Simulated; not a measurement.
# What other settings do to the phonons of NaBe2TlSb2 (built on the sites of a database entry of NaBeSb)

Wanted: the effect of changed and faulty phonon settings on NaBe2TlSb2 (built on the sites of a database entry of NaBeSb).

Method: DFT PBEsol, scalar-relativistic, plane waves, PAW.

The structure was built from a prototype and need not be the compound's stable phase.

In doubt: the program warns that the response may not be converged on this k-mesh, which bears on the force constants and all frequencies.

## 1. Set-up

It takes space group P-3m1 (No. 164, trigonal). Conventional cell: a = 4.129 Å, b = 4.129 Å, c = 9.835 Å, α = 90.00°, β = 90.00°, γ = 120.00°. Nearest to Na lie 6 Be at 3.33 Å and 6 Sb at 3.34 Å. Nearest to Tl lie 6 Sb at 3.51 Å and 6 Be at 3.52 Å. Nearest to Be lie 3 Sb at 2.38 Å and 3 Na at 3.33 Å. Sb has 3 Be at 2.38 Å and 3 Na at 3.34 Å and 3 Tl at 3.51 Å nearest. Farther neighbours are not listed.

As a file:

```cif
data_structure
_symmetry_space_group_name_H-M 'P 1'
_symmetry_Int_Tables_number 1
_cell_length_a 4.1295
_cell_length_b 4.1295
_cell_length_c 9.8350
_cell_angle_alpha 90.000
_cell_angle_beta 90.000
_cell_angle_gamma 120.000
_cell_volume 145.24
loop_
_atom_site_label
_atom_site_type_symbol
_atom_site_fract_x
_atom_site_fract_y
_atom_site_fract_z
_atom_site_occupancy
Na1 Na 0.00000 0.00000 0.00000 1
Tl2 Tl 0.00000 0.00000 0.50000 1
Be3 Be 0.33333 0.66667 0.76354 1
Be4 Be 0.66667 0.33333 0.23646 1
Sb5 Sb 0.33333 0.66667 0.23796 1
Sb6 Sb 0.66667 0.33333 0.76204 1
```

## 2. Modes at Γ

The cell comes from relaxations at this level that are not shown. The zone centre comes first: it holds the modes that light can see, as far as symmetry allows. The response to a homogeneous field gives the Born charges and the dielectric tensor.

input.yaml reads:

```yaml
crystal:
  lattice:
    - [4.1294629587, 0.0, 0.0]
    - [-2.0647314794, 3.5762198262, 0.0]
    - [0.0, 0.0, 9.8349739899]
  atoms:
    - { symbol: Na, position: [0.0, 0.0, 0.0] }
    - { symbol: Tl, position: [0.0, 0.0, 0.5] }
    - { symbol: Be, position: [0.3333333333, 0.6666666667, 0.7635427428] }
    - { symbol: Be, position: [0.6666666667, 0.3333333333, 0.2364572572] }
    - { symbol: Sb, position: [0.3333333333, 0.6666666667, 0.2379637367] }
    - { symbol: Sb, position: [0.6666666667, 0.3333333333, 0.7620362633] }
kpoints:
  mp_grid: { grid: [9, 9, 4] }
hamiltonian:
  xc: pbesol
scf:
  occupations: { method: fixed }
output:
  eigenvalues: true
phonons:
  method: dfpt
  dielectric: true
  rigid_motions: translations
```

Run with:

```sh
$ dft run input.yaml --threads 8 --pin off --max-ram 14336MiB --backend cpu --events-out ev --progress --plain --runs-dir out
```

Numbers of over 12 decimals in the logs are rounded to 6 here.

What it wrote:

```text
Engine: dft, aarch64-unknown-linux-gnu
Pseudopotentials: kind: paw
Pseudopotential: Na, paw, valence charge 9, recommended cutoff 420 eV (normal), Na.paw
Pseudopotential: Tl, paw, valence charge 13, recommended cutoff 420 eV (normal), Tl.paw
Pseudopotential: Be, paw, valence charge 2, recommended cutoff 420 eV (normal), Be.paw
Pseudopotential: Sb, paw, valence charge 15, recommended cutoff 420 eV (normal), Sb.paw
Functional definition: PBEsol
  exchange = pbesol_x
  correlation = pbesol_c
Crystal: 6 atoms, lattice volume = 145.242 Å³
Basis set: ecut = 420 eV, 2817 PW (Γ), exchange–correlation on 60×60×144 points (8 copies of the dense FFT grid, shifted against one another)
Bands: 34, of which v1, the nominal top of the filled ones, is band 28 counted from 1 (27 counted from 0)
Symmetry: 12 space group operations
k-points: 95 of 324 (irreducible under 2 space group operations, time reversal used)
Non-local potential: Na, projectors of the file, l = 0: 3, l = 1: 2, l = 2: 1
Non-local potential: Tl, projectors of the file, l = 0: 2, l = 1: 2, l = 2: 2, l = 3: 1
Non-local potential: Be, projectors of the file, l = 0: 2, l = 1: 2, l = 2: 1
Non-local potential: Sb, projectors of the file, l = 0: 2, l = 1: 2, l = 2: 2, l = 3: 2
PAW form: soft (Blöchl's): semilocal exchange-correlation on the pseudo side does not see the compensation charge
PAW frozen core: Na, regenerated for the run's functional, and the local potential with it (the file was generated under x = pbe(κ = 0.804, μ = 0.219515), c = pbe(β = 0.066725))
PAW frozen core: Tl, regenerated for the run's functional, and the local potential with it (the file was generated under x = pbe(κ = 0.804, μ = 0.219515), c = pbe(β = 0.066725))
PAW frozen core: Be, regenerated for the run's functional, and the local potential with it (the file was generated under x = pbe(κ = 0.804, μ = 0.219515), c = pbe(β = 0.066725))
PAW frozen core: Sb, regenerated for the run's functional, and the local potential with it (the file was generated under x = pbe(κ = 0.804, μ = 0.219515), c = pbe(β = 0.066725))
PAW one-centre angular grid: Na, 110 points (default); XC on 64 Gauss nodes
PAW one-centre angular grid: Tl, 590 points (default); XC on 64 Gauss nodes
PAW one-centre angular grid: Be, 110 points (default); XC on 64 Gauss nodes
PAW one-centre angular grid: Sb, 590 points (default); XC on 64 Gauss nodes
Initial density: superposition of atomic densities (neutral atoms: chi_scale 0, normalization atom), corrected by the library's trained network
Initial wavefunctions: pseudopotential atomic-orbital guess
Functional: x = pbesol(κ = 0.804, μ = 0.123457), c = pbesol(β = 0.046)
SCF iter   1: F=—  HF=-25768.448574 eV  |F-HF|=—  |Δ(HF+E_count)|=         —  Δρ=3.20e-3  dr2=2.35e-2  ethr=1.77e-3  ⟨swp⟩=4.7  Hψ=11629  notcnv=0  defer=357
preconditioner: auto → Resta (q_TF=auto, 2.328 Å⁻¹)  ε∞=3.9  [insulator: Δε(μ)=0.433 eV  Ē_g=9.610 eV  n_scr=36 (ndim 8)  ℏωp=16.3 eV  f_vac=0.000  ε∞_Penn≈3.9]
SCF iter   2: F=—  HF=-25768.438403 eV  |F-HF|=—  |Δ(HF+E_count)|=   1.02e-2  Δρ=1.71e-3  dr2=5.23e-3  ethr=4.19e-5  ⟨swp⟩=2.5  Hψ=5852  notcnv=0  defer=378
SCF iter   3: F=—  HF=-25768.437372 eV  |F-HF|=—  |Δ(HF+E_count)|=   1.03e-3  Δρ=4.55e-4  dr2=5.82e-4  ethr=9.33e-6  ⟨swp⟩=3.4  Hψ=5457  notcnv=0  defer=378
SCF iter   4: F=—  HF=-25768.437279 eV  |F-HF|=—  |Δ(HF+E_count)|=   9.35e-5  Δρ=1.52e-4  dr2=4.92e-5  ethr=1.04e-6  ⟨swp⟩=2.5  Hψ=4712  notcnv=0  defer=373
SCF iter   5: F=—  HF=-25768.437287 eV  |F-HF|=—  |Δ(HF+E_count)|=   7.96e-6  Δρ=4.13e-5  dr2=3.25e-6  ethr=8.79e-8  ⟨swp⟩=2.0  Hψ=3954  notcnv=0  defer=191
SCF iter   6: F=—  HF=-25768.437287 eV  |F-HF|=—  |Δ(HF+E_count)|=   7.76e-7  Δρ=1.51e-5  dr2=4.66e-7  ethr=5.80e-9  ⟨swp⟩=2.0  Hψ=5668  notcnv=0  defer=139
SCF iter   7: F=—  HF=-25768.437287 eV  |F-HF|=—  |Δ(HF+E_count)|=   1.17e-7  Δρ=3.08e-6  dr2=1.37e-8  ethr=8.33e-10  ⟨swp⟩=3.0  Hψ=5799  notcnv=0  defer=139
SCF iter   8: F=—  HF=-25768.437287 eV  |F-HF|=—  |Δ(HF+E_count)|=   7.80e-9  Δρ=8.52e-7  dr2=7.44e-10  ethr=2.44e-11  ⟨swp⟩=2.0  Hψ=5752  notcnv=0  defer=139
SCF iter   9: F=-25768.437287 eV  HF=-25768.437287 eV  |F-HF|=4.37e-11  |Δ(HF+E_count)|=  1.31e-10  Δρ=2.08e-7  dr2=7.24e-11  ethr=1.00e-12  ⟨swp⟩=14.3  Hψ=22004  notcnv=0
SCF 1 converged in 9 iterations: F = -25768.437287 eV  dr2 = 7.24e-11
  greatest PAW one-centre occupation: 0.999 electrons in one spin orbital (limit 2), on the Na atom at site 0 (counted from 0), in its partial waves of l = 0
NSCF: frozen V_eff on 95 k-points
NSCF: frozen V_eff on 2 k-points
DFPT response loops at Γ: preconditioner auto → Resta (q_TF=auto, 2.328 Å⁻¹)  ε∞=11.6 (no band partly filled); β = 1.00, the filter's whole step (`scf.mixing.beta` (0.50) is not read by the response loops at its default; to damp them type it under 1.00, their step now; it binds the ground state too); Broyden in place of MSR1
── the response to a field inside a basis, on 14×14×6 k-points: an SCF that follows is theirs, and a resumed run solves both again ──
Bands: 29, of which v1, the nominal top of the filled ones, is band 28 counted from 1 (27 counted from 0)
k-points: 315 of 1176 (irreducible under 4 space group operations)
Initial density: handed on by an earlier stage of this run
Initial wavefunctions: pseudopotential atomic-orbital guess (no wavefunctions were taken with the density)
Eigensolver: Dense (315 Hₖ)
SCF iter   1: F=—  HF=-25768.414455 eV  |F-HF|=—  |Δ(HF+E_count)|=         —  Δρ=7.31e-5  dr2=3.49e-6  ethr=1.00e-1
preconditioner: auto → Resta (q_TF=auto, 2.328 Å⁻¹)  ε∞=5.1  [insulator: Δε(μ)=0.458 eV  Ē_g=8.055 eV  n_scr=36 (ndim 8)  ℏωp=16.3 eV  f_vac=0.000  ε∞_Penn≈5.1]
SCF iter   2: F=—  HF=-25768.414458 eV  |F-HF|=—  |Δ(HF+E_count)|=   2.93e-6  Δρ=4.16e-5  dr2=1.29e-6  ethr=6.24e-9
SCF iter   3: F=-25768.414459 eV  HF=-25768.414459 eV  |F-HF|=4.73e-11  |Δ(HF+E_count)|=   1.42e-6  Δρ=4.35e-6  dr2=3.56e-8  ethr=2.31e-9
SCF 1 converged in 3 iterations: F = -25768.414459 eV  dr2 = 3.56e-8
DFPT response loops at Γ: preconditioner auto → Resta (q_TF=auto, 2.328 Å⁻¹)  ε∞=11.4 (no band partly filled); β = 1.00, the filter's whole step (`scf.mixing.beta` (0.50) is not read by the response loops at its default; to damp them type it under 1.00, their step now; it binds the ground state too); Broyden in place of MSR1
WARN: field response: ε∞ stands inside a basis, on 14×14×6 points; the force constants stand on the 9×9×4 k-mesh, whose period is 11.30 times the interband length at k = (0.0000, 0.0000, -0.5000), direct gap 2.268 eV, under 14: take them and everything formed from them as unconverged, and compare with a denser kpoints.mp_grid
SCF converged after 9 iterations
Free energy (F): -25768.437287 eV
Harris-Foulkes:  -25768.437287 eV  (|F-HF|=4.37e-11)
Internal energy: -25768.437287 eV  (E = F + TS)
E sigma→0 (E₀):  -25768.437287 eV
Fermi energy:    6.679507 eV
--- Per-component energies (eV) ---
  E_band       = -613.495792
  E_kinetic    = 906.712609
  E_local      = -5858.104467  (includes V_loc(G=0)·N_el)
  E_nonlocal   = 1175.804417
  E_hartree    = 2447.220078
  E_xc         = -579.861433
  E_vxc        = -424.718515  (∫ρ·V_xc dr)
  E_paw        = -19386.600863  (= ΣΔE_a)
  E_vpaw       = -1307.629593  (= ΣTr[D̂ρ^β])
  E_aug_tail   = 0.000005  (compensation charges beyond the density's cutoff)
  E_ewald      = -4474.383369
  E_core_change = 0.775736  (= ΣΔE_core)
  E_smearing   = -0.000000  (= −TS)
  E_closure    = 0.000000  (closes the sum)
  Σ components = -25768.437287   (vs F -25768.437287, Δ=0.00e0)
--- Band table (eV; the first three rows and the last of 95) ---
  k-point 0: bands = [... 24 lower, 6.5781, 6.5781, 6.6473, 6.6473, 9.6959, 10.1178, 10.1178, 10.4105, ... 2 higher]
  k-point 1: bands = [... 24 lower, 6.5731, 6.5731, 6.6525, 6.6525, 9.4541, 10.1411, 10.1411, 10.2391, ... 2 higher]
  k-point 2: bands = [... 24 lower, 6.5687, 6.5866, 6.6571, 6.6571, 8.9248, 10.1429, 10.1675, 10.1675, ... 2 higher]
  k-point 94: bands = [... 24 lower, 4.0739, 4.1685, 4.9698, 6.0735, 8.0988, 8.5016, 10.0020, 10.0710, ... 2 higher]
--- Phonons (Γ-DFPT): 8 representative perturbations + reference, on 95 of 324 k-points (Σ response iterations 25) ---
  k mesh reduced under 2 symmetry operations, with k and −k counted as one. Each operation leaves every solved perturbation unchanged. A smaller set is not considered because the run solves the response to a homogeneous field
  ASR residual: 2.766e-4 → 0.000e0 eV/Å²; symmetrization residual: 7.378e-6 eV/Å²
  ASR residual per site (eV/Å²): 2.77e-4 4.57e-6 1.33e-4 1.33e-4 4.82e-5 4.82e-5
  Γ frequencies (cm⁻¹): 0.00 0.00 0.00 38.35 38.35 48.74 48.74 73.06 74.16 107.59 107.59 152.53 192.68 201.06 535.53 535.53 536.54 536.54
  ε∞ (high-frequency dielectric tensor):
       15.467878    -0.000000     0.000000
       -0.000000    15.467878    -0.000000
        0.000000    -0.000000    12.053743
  ε⁰ (static dielectric tensor: ions relaxed, cell fixed):
       22.717552     0.000000     0.000000
        0.000000    22.717552     0.000000
        0.000000     0.000000    19.715912
  ε⁰ − ε∞ (ionic part):
        7.249675     0.000000     0.000000
        0.000000     7.249675     0.000000
        0.000000     0.000000     7.662169
  softest optical mode at Γ: 38.35 cm⁻¹; the repairs (sum rule, projections) moved no ω² at Γ by more than (2.83 cm⁻¹)²
  Born effective charges Z* (e; rows j = field, columns β = displacement):
    site 0:
         1.05904    0.00000    0.00000
         0.00000    1.05904   -0.00000
         0.00000    0.00000    2.31352
    site 1:
         1.57134   -0.00000    0.00000
         0.00000    1.57134   -0.00000
         0.00000   -0.00000    1.87401
    site 2:
         1.53366   -0.00000    0.00000
        -0.00000    1.53366   -0.00000
         0.00000    0.00000   -0.16106
    site 3:
         1.53366   -0.00000    0.00000
        -0.00000    1.53366   -0.00000
         0.00000    0.00000   -0.16106
    site 4:
        -2.84885    0.00000   -0.00000
         0.00000   -2.84885    0.00000
        -0.00000    0.00000   -1.93270
    site 5:
        -2.84885    0.00000   -0.00000
         0.00000   -2.84885    0.00000
        -0.00000    0.00000   -1.93270
  Z* charge neutrality: 7.566e-3 e pre-enforcement
  solved inside a basis spanned on kpoints, on 14×14×6 k-points, its susceptibility summed on 20×20×8: ε∞ is read to err by 6.0e-2, Z* by 2.1e-2 e (field_mesh: kpoints solves on kpoints); Z* is corrected for what the basis lacks
  optical modes at Γ without the LO–TO term, one row a degenerate level:
      ω (cm⁻¹)  modes    IR ((D/Å)²/amu)
         38.35      2             0.8732
         48.74      2             0.0000
         73.06      1             0.0000
         74.16      1             1.5333
        107.59      2             3.3971
        152.53      1             5.4375
        192.68      1             0.3451
        201.06      1             0.0000
        535.53      2            28.7744
        536.54      2             0.0000
  optical modes at Γ + LO–TO along q̂ = [1.0000, 0.0000, 0.0000]:
      ω (cm⁻¹)  modes    IR ((D/Å)²/amu)
         38.35      1             0.4366
         42.58      1             0.2952
         48.74      2             0.0000
[...]
optical modes at Γ + LO–TO along q̂ = [0.0000, 1.0000, 0.0000]:
      ω (cm⁻¹)  modes    IR ((D/Å)²/amu)
[...]
536.54      2             0.0000
        548.22      1            14.5849
  optical modes at Γ + LO–TO along q̂ = [0.0000, 0.0000, 1.0000]:
      ω (cm⁻¹)  modes    IR ((D/Å)²/amu)
         38.35      2             0.8732
         48.74      2             0.0000
         73.06      1             0.0000
         82.58      1             0.7467
        107.59      2             3.3971
        173.22      1             5.2208
        194.89      1             1.3485
        201.06      1             0.0000
        535.53      2            28.7744
        536.54      2             0.0000
```

Elapsed: 2.3 min, on 8 threads of Arm Neoverse V2, shared host; peak memory 3.4 GiB; 17 min of CPU time.

In the SCF lines HF is the Harris–Foulkes energy and dr2 the Hartree energy of the density residual, in eV; the loop may stop once dr2 is under the threshold and the program's other checks hold. Hψ counts applications of the Hamiltonian.

This step gave:

- gap on the k-mesh: 0.4451 eV
- volume per atom: 24.21 Å³
- sum-rule residual before enforcement: 2.77e-4 eV/Å²
- miss of the charge sum rule: 0.007566 e
- estimated error of the dielectric tensor: 0.05961
- estimated error of the Born charges: 0.02118 e
- point group: -3m
- highest optical mode at the zone centre (no LO-TO term): 536.5 cm⁻¹
- lowest optical zone-centre mode: 38.35 cm⁻¹
- mean high-frequency dielectric constant: 14.33
- largest Born charge (third of the trace): -2.543 e
- mean static dielectric constant: 21.72
- top of the zone-centre spectrum with the field: 548.2 cm⁻¹

Without the LO-TO term. Patterns of degenerate modes are one choice out of their space. The modes at Γ (shares of kinetic energy by element, %):

| mode | frequency (cm⁻¹) | symmetry | Na % | Tl % | Be % | Sb % |
| --- | --- | --- | --- | --- | --- | --- |
| 1 | 0.0 | acoustic | 5 | 42 | 4 | 50 |
| 2 | 0.0 | acoustic | 5 | 42 | 4 | 50 |
| 3 | 0.0 | acoustic | 5 | 42 | 4 | 50 |
| 4 | 38.4 | Eu | 5 | 58 | 3 | 35 |
| 5 | 38.4 | Eu | 5 | 58 | 3 | 35 |
| 6 | 48.7 | Eg | 0 | 0 | 7 | 93 |
| 7 | 48.7 | Eg | 0 | 0 | 7 | 93 |
| 8 | 73.1 | A1g | 0 | 0 | 3 | 97 |
| 9 | 74.2 | A2u | 0 | 56 | 1 | 43 |
| 10 | 107.6 | Eu | 91 | 0 | 0 | 9 |
| 11 | 107.6 | Eu | 91 | 0 | 0 | 9 |
| 12 | 152.5 | A2u | 92 | 2 | 2 | 4 |
| 13 | 192.7 | A2u | 3 | 0 | 94 | 3 |
| 14 | 201.1 | A1g | 0 | 0 | 97 | 3 |
| 15 | 535.5 | Eu | 0 | 0 | 93 | 7 |
| 16 | 535.5 | Eu | 0 | 0 | 93 | 7 |
| 17 | 536.5 | Eg | 0 | 0 | 93 | 7 |
| 18 | 536.5 | Eg | 0 | 0 | 93 | 7 |

Displacements in mode 4 (38.4 cm⁻¹), the largest set to 1:
```
Na1  0.00 -0.84  0.00
Tl2  0.00  1.00  0.00
Be3  0.00 -0.70  0.00
Be4  0.00 -0.70  0.00
Sb5  0.00 -0.71  0.00
Sb6  0.00 -0.71  0.00
```

Displacements in mode 17 (536.5 cm⁻¹), the largest set to 1:
```
Na1  0.00  0.00  0.00
Tl2  0.00  0.00  0.00
Be3  0.00 -1.00  0.00
Be4  0.00  1.00  0.00
Sb5  0.00 -0.07  0.00
Sb6  0.00  0.07  0.00
```

Before it was imposed, the acoustic sum rule was missed by 2.8e-4 eV/Å² and the charge sum rule by 0.0076 e. Small misses are needed for a sound result but don't prove that mesh and cutoff are converged. The lowest optical mode is real, 38.4 cm⁻¹.

The log warns of the k mesh: “the force constants stand on the 9×9×4 k-mesh, whose period is 11.30 times the interband length at k = (0.0000, 0.0000, -0.5000), direct gap 2.268 eV, under 14: take them and everything formed from them as unconverged”.

(Continued in part 2 of 2.)

[Logs are printed without paths, hosts, clocks, repeated set-up lines and the standing remarks that a program may print on its own settings, such as how far it seeks lower states.]

[Hosts, paths, dates, database ids (printed as entryN), source tags and the programs' standing remarks are cut or masked in the printed files.]
